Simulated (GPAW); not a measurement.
Computed results, one entry a study.

```
! title: A C chain with a Cl atom bridging one bond: transmission at several levels
! method: GPAW LCAO, PAW setups; Landauer transmission from Green's functions with principal layers (ASE), zero bias (and 1 further level or step)
! program: GPAW 26.7.0
! settings of one run: DZP basis, PBE, grid spacing 0.2 Å, smearing width 0.1 eV, energies (-2, 2, 0.05) eV, broadening 0.0001 eV, 1×1×5 SCF mesh, 22 k-points along the leads, period 5.12 Å, temperature 500 K, bias (0.1, 0.2, 0.5, 1, 1.5, 2) V
! cost: 6 runs, 1.7 min in all on 1 thread of Intel Xeon Platinum 8488C (Sapphire Rapids), shared host (the runs of this entry)
! notes: The geometry was built from estimated bond lengths and not relaxed, so the numbers describe this model structure. The run had no spin polarisation, so a magnetic state, which chains and small molecules with open shells often have, wasn’t tested. The currents use the zero-bias T(E) throughout, which holds only while the bias is small against the distance to the nearest feature.
! conductance: 0.727 G₀
! transmission at the Fermi level, mean of the spins: 0.727
! thermopower: -3.65 μV/K
CELL_PARAMETERS angstrom
9.00000 0.00000 0.00000
0.00000 9.00000 0.00000
0.00000 0.00000 15.56000
ATOMIC_POSITIONS crystal
C 0.50000 0.50000 0.04113
C 0.50000 0.50000 0.12339
C 0.50000 0.50000 0.20566
C 0.50000 0.50000 0.28792
C 0.50000 0.50000 0.37018
C 0.50000 0.50000 0.45244
Cl 0.65197 0.50000 0.50000
C 0.50000 0.50000 0.54756
C 0.50000 0.50000 0.62982
C 0.50000 0.50000 0.71208
C 0.50000 0.50000 0.79434
C 0.50000 0.50000 0.87661
C 0.50000 0.50000 0.95887
```

[Logs are printed without paths, hosts, clocks, repeated set-up lines and the standing remarks that a program may print on its own settings, such as how far it seeks lower states.]

[Hosts, paths, dates, database ids (printed as entryN), source tags and the programs' standing remarks are cut or masked in the printed files.]
